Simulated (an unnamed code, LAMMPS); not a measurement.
# Site preference of As in place of P in glassy 67P2O5-33MgO (mol %) (80 atoms), part 2 of 4

At which site of glassy 67P2O5-33MgO (mol %) (80 atoms) does As in place of P cost least, and what about the site decides it?

unnamed code; Kohn-Sham DFT, PBE, PAW (set soft_2), plane waves.

The cell: 20 P, 5 Mg and 55 O. The quench rate of 25 K/ps far exceeds what a furnace or splat quench reaches. The starting topology of bonds comes from the classical model. The Brillouin zone is sampled at Γ only, in a cell whose shortest periodic width is 10 Å.

So far. Step 2 (Single point at the start): The r.m.s. force at the start is 1.6 eV/Å. Step 3 (Relaxation): The relaxation converged after 65 steps, 12.5 eV below its start, with a largest force component of 0.028 eV/Å.

### 4. Single point at the relaxed geometry

One more single point at the end of the walk gives the fuller output and checks the residual forces.

Input file input.yaml:

```yaml
crystal:
  lattice:
    - [10.137, 0.0, 0.0]
    - [0.0, 10.137, 0.0]
    - [0.0, 0.0, 10.137]
  atoms:
    - { symbol: P, position: [0.45702, 0.89402, 0.9401] }
    - { symbol: P, position: [0.0695, 0.82537, 0.56663] }
    - { symbol: P, position: [0.18847, 0.47702, 0.95476] }
    - { symbol: P, position: [0.63979, 0.20461, 0.19428] }
    - { symbol: P, position: [0.25646, 0.5856, 0.5527] }
    - { symbol: P, position: [0.83413, 0.3456, 0.01742] }
    [... 68 atom lines left out ...]
    - { symbol: O, position: [0.10385, 0.48599, 0.83913] }
    - { symbol: O, position: [0.6937, 0.06172, 0.22093] }
    - { symbol: O, position: [0.92306, 0.78293, 0.60101] }
    - { symbol: O, position: [0.21164, 0.24615, 0.68603] }
    - { symbol: O, position: [0.58161, 0.91044, 0.01108] }
    - { symbol: O, position: [0.57727, 0.49593, 0.35498] }
kpoints:
  mp_grid: { grid: [1, 1, 1] }
hamiltonian:
  xc: pbe
scf:
  occupations: { method: gaussian, width: 0.05 }
output:
  forces: true
  stress: true
  populations: true
  dos:
    method: { smearing: { sigma: 0.1 } }
    de: 0.1
    projected: { site_lists: { Mg: [Mg], O: [O], P: [P] } }
  eigenvalues: true
  write_density: true
  write_potential: true
  volumetric_format: npy
  elf: true
```

Started as:

```console
> dft run input.yaml --threads 4 --pin off --max-ram 8192MiB --backend cpu --events-out ev --progress --plain --runs-dir out
```

Numbers of over 12 decimals in the logs are rounded to 6 here.

Log:

```text
[...]
Crystal: 80 atoms, lattice volume = 1041.666 Å³
Basis set: ecut = 420 eV, 20341 PW (Γ), exchange–correlation on 144×144×144 points (8 copies of the dense FFT grid, shifted against one another)
Bands: 320, of which v1, the nominal top of the filled ones, is band 240 counted from 1 (239 counted from 0)
Symmetry: 1 space group operations
[...]
k-points: 1
[...]
SCF iter   1: F=—  HF=-55970.087181 eV  |F-HF|=—  |Δ(HF+E_count)|=         —  Δρ=3.26e-3  dr2=1.13e-1  ethr=1.77e-3  ⟨swp⟩=7.0  Hψ=1635  notcnv=0  defer=50
[...]
SCF iter   9: F=-55970.087723 eV  HF=-55970.087723 eV  |F-HF|=9.36e-9  |Δ(HF+E_count)|=   1.98e-8  Δρ=2.75e-6  dr2=8.14e-8  ethr=2.08e-11  ⟨swp⟩=21.0  Hψ=3348  notcnv=0
SCF 1 converged in 9 iterations: F = -55970.087723 eV  dr2 = 8.14e-8
[...]
SCF converged after 9 iterations
Free energy (F): -55970.087723 eV
[...]
Internal energy: -55970.087723 eV  (E = F + TS)
E sigma→0 (E₀):  -55970.087723 eV
Fermi energy:    5.071308 eV
[...]
--- Forces (eV/Å), atoms counted from 1 ---
  atom   1  P     -0.02146897    -0.01530718     0.00618462
  atom   2  P      0.01773376     0.00849833    -0.01175036
  atom   3  P      0.00417732    -0.00707829     0.00162755
  atom   4  P     -0.01116709    -0.01636259    -0.00568153
  atom   5  P     -0.00218175     0.01298383    -0.00074650
  atom   6  P      0.00059471     0.02286023    -0.01264622
  atom   7  P      0.00515444    -0.00421935    -0.00657524
  atom   8  P      0.00282368    -0.00453647     0.01317102
  atom   9  P     -0.00704284    -0.00021565     0.02146045
  atom  10  P     -0.01234784     0.01266221     0.00422639
  atom  11  P      0.00130581     0.00216566     0.00459967
  atom  12  P     -0.00000313    -0.00831051     0.00909658
  atom  13  P     -0.00284577    -0.01491843    -0.00742305
  atom  14  P      0.00579124    -0.00005277    -0.00255865
[...]
atom  79  O      0.00063498     0.00701422     0.00268092
  atom  80  O      0.00276752     0.00729497     0.00025518
  max |Σ_I F_I| component: 1.40e-4 eV/Å
--- Stress (GPa, compression-positive) ---
        0.340995      -0.785397      -0.939225
       -0.785398       0.892751       0.194119
       -0.939225       0.194120       0.881392
  P = ⅓ Tr σ = 0.7050 GPa (7.050 kbar)
--- Band table (eV) ---
[...]
--- Löwdin populations: 80 sites ---
  site symbol       q [e]
     0      P      2.8954
     1      P      2.7752
     2      P      2.8726
[...]
79      O      6.7095
  spilling = 0.016687 (of n_electrons = 480.000000)
```

The job ended after 27 s (4 threads of Arm Neoverse N1, shared host; peak memory 1.2 GiB; 1.7 min of CPU time).

The run gave:

* free energy: -55970.0877 eV
* free energy per atom: -699.6261 eV/atom
* SCF cycles: 9
* pressure: 0.705 GPa
* r.m.s. force component: 0.00821 eV/Å
* longest force: 0.03921 eV/Å
* Fermi energy: 5.071 eV
* gap (highest filled to lowest empty level): 3.898 eV
* spilling of the projection: 0.01669

### 5. As on a site of P, site P20

The site has 4 bonded neighbours (O4) at 1.56 Å on average, by cutoffs that count no bonds between two metal atoms or like ions. The change is made in the relaxed cell and the atoms are relaxed again, with spin allowed.

Input file input.yaml:

```yaml
crystal:
  lattice:
    - [10.137, 0.0, 0.0]
    - [0.0, 10.137, 0.0]
    - [0.0, 0.0, 10.137]
  atoms:
    [... atom lines 1 to 16 left out ...]
    - { symbol: P, position: [0.57281, 0.58188, 0.21771] }
    - { symbol: P, position: [0.42893, 0.59336, 0.81467] }
    - { symbol: P, position: [0.39032, 0.9546, 0.47083] }
    - { symbol: As, position: [0.8197, 0.72399, 0.14565], spin: 0.6 }
    - { symbol: Mg, position: [0.12247, 0.07961, 0.37647] }
    - { symbol: Mg, position: [0.39315, 0.18892, 0.63011] }
    - { symbol: Mg, position: [0.67917, 0.90919, 0.59177] }
    [... atom lines 24 to 80 left out ...]
magnetization:
  spin_polarized: true
kpoints:
  mp_grid: { grid: [1, 1, 1] }
hamiltonian:
  xc: pbe
scf:
  occupations: { method: fermi_dirac, width: 0.025 }
  lower_state_search: "off"
output:
  forces: true
  eigenvalues: true
relax:
  f_tol: 0.05
  max_steps: 90
```

Log:

```text
[...]
Crystal: 80 atoms, lattice volume = 1041.666 Å³
Basis set: ecut = 420 eV, 20341 PW (Γ), exchange–correlation on 144×144×144 points (8 copies of the dense FFT grid, shifted against one another)
Bands: 327, of which v1, the nominal top of the filled ones, is band 245 counted from 1 (244 counted from 0)
Symmetry: 1 space group operations
[...]
k-points: 1
[...]
Starting moments: Σ|m| = 3 μB on 5 of 80 sites
[...]
SCF iter   1: F=—  HF=-60110.527165 eV  |F-HF|=—  |Δ(HF+E_count)|=         —  Δρ=6.37e-2 (↑5.90e-2 ↓6.37e-2)  dr2=1.52e2  dr2_m=1.58e0  M=0.000 μB ∫|m|=0.434 μB  β_m=0.30  ethr=3.10e-3  ⟨swp⟩=7.0  Hψ=3168  notcnv=0  defer=46
[...]
spin=Collinear: Resta preconditioning applied to the charge; magnetization (m = ρ↑ − ρ↓) channel mixes plain (no charge-response kernel on spin).
SCF iter   2: F=—  HF=-60076.247813 eV  |F-HF|=—  |Δ(HF+E_count)|=    3.43e1  Δρ=3.33e-2 (↑3.01e-2 ↓3.33e-2)  dr2=4.04e1  dr2_m=8.13e-1  M=0.000 μB ∫|m|=0.308 μB  β_m=0.30  ethr=3.10e-3  ⟨swp⟩=3.0  Hψ=1182  notcnv=0  defer=156
SCF iter   3: F=—  HF=-60066.701626 eV  |F-HF|=—  |Δ(HF+E_count)|=    9.55e0  Δρ=1.78e-2 (↑1.74e-2 ↓1.78e-2)  dr2=6.80e0  dr2_m=4.24e-1  M=0.000 μB ∫|m|=0.242 μB  β_m=0.30  ethr=3.10e-3  ⟨swp⟩=4.0  Hψ=1253  notcnv=0  defer=152
[...]
SCF iter   7: F=—  HF=-60065.277528 eV  |F-HF|=—  |Δ(HF+E_count)|=   2.70e-2  Δρ=1.94e-3 (↑1.90e-3 ↓1.94e-3)  dr2=5.49e-3  dr2_m=3.35e-2  M=0.000 μB ∫|m|=0.087 μB  β_m=0.30  ethr=9.15e-6  ⟨swp⟩=3.0  Hψ=1080  notcnv=0  defer=154
[...]
spin-set hold released at iteration 7 (site moments contracting): the magnetisation degrees of freedom join the quasi-Newton model from the next iteration; the mixer history was flushed
SCF iter   8: F=—  HF=-60065.282995 eV  |F-HF|=—  |Δ(HF+E_count)|=   5.47e-3  Δρ=1.41e-3 (↑1.40e-3 ↓1.41e-3)  dr2=2.32e-3  dr2_m=1.81e-2  M=0.000 μB ∫|m|=0.066 μB  β_m=0.65  ethr=1.12e-6  ⟨swp⟩=2.0  Hψ=990  notcnv=0  defer=154
[...]
SCF iter  12: F=-60065.290839 eV  HF=-60065.290842 eV  |F-HF|=3.15e-6  |Δ(HF+E_count)|=   1.31e-6  Δρ=1.12e-5 (↑1.12e-5 ↓1.07e-5)  dr2=5.86e-6  dr2_m=4.56e-8  M=0.000 μB ∫|m|=0.000 μB  ethr=7.05e-9  ⟨swp⟩=4.0  Hψ=2386  notcnv=0
WARN: the starting moments were not kept: the SCF closed with an absolute magnetisation of 3.0e-4 μB, where they sum to 3 μB in size (5 sites). That is at most 0.1 of that sum. Measured as dr2_m measures the in/out step, that magnetisation stands 5.0e-9 eV from none, [...]
SCF 1 converged in 12 iterations: F = -60065.290839 eV  dr2 = 5.86e-6
[...]
relax step   1: F+E_penalty+E_count = -60065.29083898 eV  Δ(F+E_penalty+E_count) = +0.000e0 eV  max|allowed force component| = 7.694e0 eV/Å  Δτ_max = 0.0000 Å  (12 SCF iters, dr2 threshold 6.25e-5 eV, accepted)
[... from here on, the SCF cycles and remarks between the steps are left out ...]
relax step   2: F+E_penalty+E_count = -60066.89122717 eV  Δ(F+E_penalty+E_count) = -1.600e0 eV  max|allowed force component| = 3.196e0 eV/Å  Δτ_max = 0.0949 Å  (6 SCF iters, dr2 threshold 1.00e-4 eV, accepted)
relax step   3: F+E_penalty+E_count = -60067.38468679 eV  Δ(F+E_penalty+E_count) = -4.935e-1 eV  max|allowed force component| = 1.147e0 eV/Å  Δτ_max = 0.2000 Å  (7 SCF iters, dr2 threshold 1.00e-4 eV, accepted)
relax step   4: F+E_penalty+E_count = -60067.54669848 eV  Δ(F+E_penalty+E_count) = -1.620e-1 eV  max|allowed force component| = 5.336e-1 eV/Å  Δτ_max = 0.1939 Å  (6 SCF iters, dr2 threshold 1.00e-4 eV, accepted)
relax step   5: F+E_penalty+E_count = -60067.49727474 eV  Δ(F+E_penalty+E_count) = +4.942e-2 eV  max|allowed force component| = 1.408e0 eV/Å  Δτ_max = 0.2000 Å  (8 SCF iters, dr2 threshold 3.66e-5 eV, rejected (line search))
relax step   6: F+E_penalty+E_count = -60067.65684609 eV  Δ(F+E_penalty+E_count) = -1.101e-1 eV  max|allowed force component| = 2.254e-1 eV/Å  Δτ_max = 0.0976 Å  (10 SCF iters, accepted)
relax step   7: F+E_penalty+E_count = -60067.71330637 eV  Δ(F+E_penalty+E_count) = -5.646e-2 eV  max|allowed force component| = 3.092e-1 eV/Å  Δτ_max = 0.1000 Å  (8 SCF iters, dr2 threshold 9.07e-6 eV, accepted)
relax step   8: F+E_penalty+E_count = -60067.80364180 eV  Δ(F+E_penalty+E_count) = -9.034e-2 eV  max|allowed force component| = 3.666e-1 eV/Å  Δτ_max = 0.1441 Å  (8 SCF iters, dr2 threshold 1.71e-5 eV, accepted)
relax step   9: F+E_penalty+E_count = -60067.91065315 eV  Δ(F+E_penalty+E_count) = -1.070e-1 eV  max|allowed force component| = 4.760e-1 eV/Å  Δτ_max = 0.1976 Å  (7 SCF iters, dr2 threshold 1.00e-4 eV, accepted)
relax step  10: F+E_penalty+E_count = -60067.98453725 eV  Δ(F+E_penalty+E_count) = -7.388e-2 eV  max|allowed force component| = 5.760e-1 eV/Å  Δτ_max = 0.1050 Å  (6 SCF iters, dr2 threshold 1.00e-4 eV, accepted)
relax step  11: F+E_penalty+E_count = -60068.06864321 eV  Δ(F+E_penalty+E_count) = -8.411e-2 eV  max|allowed force component| = 2.970e-1 eV/Å  Δτ_max = 0.1859 Å  (6 SCF iters, dr2 threshold 1.00e-4 eV, accepted)
relax step  12: F+E_penalty+E_count = -60068.15366478 eV  Δ(F+E_penalty+E_count) = -8.502e-2 eV  max|allowed force component| = 6.006e-1 eV/Å  Δτ_max = 0.2000 Å  (7 SCF iters, dr2 threshold 2.35e-5 eV, accepted)
relax step  13: F+E_penalty+E_count = -60068.13984996 eV  Δ(F+E_penalty+E_count) = +1.381e-2 eV  max|allowed force component| = 1.019e0 eV/Å  Δτ_max = 0.2000 Å  (7 SCF iters, dr2 threshold 9.59e-5 eV, rejected (line search))
relax step  14: F+E_penalty+E_count = -60068.24257907 eV  Δ(F+E_penalty+E_count) = -8.891e-2 eV  max|allowed force component| = 1.966e-1 eV/Å  Δτ_max = 0.0975 Å  (10 SCF iters, accepted)
relax step  15: F+E_penalty+E_count = -60068.28045143 eV  Δ(F+E_penalty+E_count) = -3.787e-2 eV  max|allowed force component| = 1.915e-1 eV/Å  Δτ_max = 0.1000 Å  (7 SCF iters, dr2 threshold 4.14e-6 eV, accepted)
relax step  16: F+E_penalty+E_count = -60068.32045323 eV  Δ(F+E_penalty+E_count) = -4.000e-2 eV  max|allowed force component| = 2.776e-1 eV/Å  Δτ_max = 0.1453 Å  (8 SCF iters, dr2 threshold 3.93e-6 eV, accepted)
relax step  17: F+E_penalty+E_count = -60068.33632808 eV  Δ(F+E_penalty+E_count) = -1.587e-2 eV  max|allowed force component| = 4.087e-1 eV/Å  Δτ_max = 0.2000 Å  (7 SCF iters, dr2 threshold 7.31e-5 eV, accepted)
relax step  18: F+E_penalty+E_count = -60068.36044284 eV  Δ(F+E_penalty+E_count) = -2.411e-2 eV  max|allowed force component| = 9.464e-2 eV/Å  Δτ_max = 0.0410 Å  (5 SCF iters, dr2 threshold 1.00e-4 eV, accepted)
relax step  19: F+E_penalty+E_count = -60068.35611423 eV  Δ(F+E_penalty+E_count) = +4.329e-3 eV  max|allowed force component| = 1.552e-1 eV/Å  Δτ_max = 0.0432 Å  (9 SCF iters, rejected (line search))
relax step  20: F+E_penalty+E_count = -60068.36465155 eV  Δ(F+E_penalty+E_count) = -4.209e-3 eV  max|allowed force component| = 5.274e-2 eV/Å  Δτ_max = 0.0208 Å  (9 SCF iters, accepted)
relax step  21: F+E_penalty+E_count = -60068.36184530 eV  Δ(F+E_penalty+E_count) = +2.806e-3 eV  max|allowed force component| = 1.966e-1 eV/Å  Δτ_max = 0.0312 Å  (9 SCF iters, rejected (line search))
relax step  22: F+E_penalty+E_count = -60068.36694216 eV  Δ(F+E_penalty+E_count) = -2.291e-3 eV  max|allowed force component| = 4.698e-2 eV/Å  Δτ_max = 0.0155 Å  (9 SCF iters, accepted)
SCF converged after 9 iterations
Magnetization: 0.0000 μB (245.0000 up, 245.0000 down)
Absolute magnetization: 0.0000 μB (∫|ρ↑−ρ↓|, with the PAW one-centre terms)
[...]
Per-site moments (μB) at R_I (Å): [(8.731484915052887e-9, 0.601867), (-9.106478372270288e-9, 0.612454), (6.6772999744944505e-9, 0.601628), (3.7230709366984237e-9, 0.616317), (3.5039310861894565e-9, 0.595837), [...]
Free energy (F): -60068.366942 eV
[...]
Internal energy: -60068.366942 eV  (E = F + TS)
E sigma→0 (E₀):  -60068.366942 eV
Fermi energy:    4.414872 eV
[...]
Σ components = -60068.366942   (vs F -60068.366942, Δ=0.00e0)
--- Forces (eV/Å), atoms counted from 1 ---
  atom   1  P      0.00766009    -0.00580321    -0.00583564
  atom   2  P     -0.00716881     0.01384054    -0.01246881
  atom   3  P     -0.00314621    -0.00609434    -0.00762915
  atom   4  P     -0.00286589     0.01197950    -0.00359849
[...]
atom  80  O     -0.00084143    -0.00269373    -0.00108232
  max |Σ_I F_I| component: 3.99e-5 eV/Å
--- Band table (eV) ---
[...]
--- Relaxed structure (22 steps of the walk, 18 accepted, 0 SCFs on fresh bases) ---
  F+E_penalty+E_count = -60068.36694216 eV   max|allowed force component| = 4.698e-2 eV/Å
  atoms:
    - { symbol: P, position: [0.457581, 0.916113, 0.920522] }
    - { symbol: P, position: [0.078661, 0.817661, 0.537920] }
    - { symbol: P, position: [0.184967, 0.491947, 0.959741] }
    - { symbol: P, position: [0.633087, 0.203697, 0.207294] }
[...]
- { symbol: O, position: [0.569085, 0.465107, 0.362775] }
```

Run time: 14 min. Hardware: 4 threads; peak memory 2.2 GiB; 57 min of CPU time.

The program notes that starting moments were not kept.

The relaxation converged after 22 steps, 3.08 eV below its start, with a largest force component of 0.047 eV/Å.

The surroundings of the As atom, after relaxation, nearest first, numbered as they follow in the input and with coordinates relative to it.

```
atom      x      y      z  distance (Å)  bonds
As20   0.00   0.00   0.00          0.00      6
 O56  -1.51  -0.94   0.12          1.78      2
 O26  -0.52   1.61   0.63          1.81      2
 O36  -0.42   0.41  -1.74          1.84      2
 O62   1.75   0.62  -0.13          1.86      2
 O34   0.40  -0.59   1.87          2.00      2
 O45   0.73  -1.82  -0.55          2.04      2
 P14   3.10  -0.06   0.36          3.12      4
 P10   0.01   1.66  -2.68          3.15      4
 P17  -2.84  -0.93   1.07          3.18      4
```

The column of bonds counts only the pairs O-P within 2.11 Å, O-Mg within 2.52 Å, O-As within 2.26 Å; other neighbours, such as metal atoms beside each other in a compound, aren't counted, and periodic images can show an atom twice.

The largest move is 1.16 Å, by O44.

[end of part 2 of 4]

[Logs are printed without paths, hosts, clocks, repeated set-up lines and the standing remarks that a program may print on its own settings, such as how far it seeks lower states.]

[Hosts, paths, dates, database ids (printed as entryN), source tags and the programs' standing remarks are cut or masked in the printed files.]
